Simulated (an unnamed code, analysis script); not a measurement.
Records of electronic-structure calculations.

1 ML Cr on Rh(111), fcc site, 1 substrate layer: how near to magnetism. The cell holds 2 atoms: 1 Rh and 1 Cr. Its edges and angles: a = 2.684 Å, b = 2.684 Å, c = 16.115 Å, α = 90.0°, β = 90.0°, γ = 120.0°. Pseudomorphic film on a typed substrate lattice, hard-sphere layer spacings, 14 Å of vacuum. Regions: substrate, 1 atom (1 Rh); film, 1 atom (1 Cr). Vacuum lies along c. The calculation used LDA, PAW set soft_1 (files made for PBE); collinear runs at fixed total moment and in a field on the spins (and 4 further levels or steps) in the unnamed code and analysis script 1, with cutoff 420 eV, 23×23×1 k-mesh, Fermi-Dirac occupations, smearing width 0.1 eV in one of its runs. The state of the free run is non-magnetic. The net moment of the free run is 0 μB, the energy of the free run from the state without spin is 0 meV a cell and the lowest of the fixed moments tried is M = 0 μB, 0 meV. The dM/dB between 0 and 500 T is 0.503 μB a cell per 1000 T. From parallel starts in this cell no moment survives, so no ferromagnetic state is found at this level (opposed orders were not tried); a cell moment of 0.5 μB costs 15 meV. E(M) is lowest at M = 0 and costs 107 meV at 1.5 μB. The program's warnings: structure snapped to symmetry. The cell was taken as built, with atoms unrelaxed. In doubt: the program's search for lower states was switched off, so a lower magnetic state than those reached may exist.

Measured cost of this study's runs, whether or not they are used above (unnamed code, CrRh, 2 atoms, cutoff 420 eV), on shared hosts:

| run | level | k-mesh | hardware | runs | wall time |
| --- | --- | --- | --- | --- | --- |
| SCF | LDA, spin-polarised | 8×8×1 | 2 threads of Arm Neoverse V1 | 1 | 7.3 s |
| SCF | LDA, spin-polarised | 23×23×1 | 2 threads of Arm Neoverse V1 | 1 | 34 s |
| SCF | LDA | 23×23×1 | 1 thread of Arm Neoverse V1 | 2 | 14 to 15 s each |
| SCF | LDA, spin-polarised | 23×23×1 | 1 thread of Arm Neoverse V1 | 15 | 30 s to 4.4 min each |
| SCF (altered settings) | LDA, spin-polarised | 23×23×1 | 2 threads of Arm Neoverse V1 | 1 | 16 s |

[Hosts, paths, dates, database ids (printed as entryN), source tags and the programs' standing remarks are cut or masked in the printed files.]
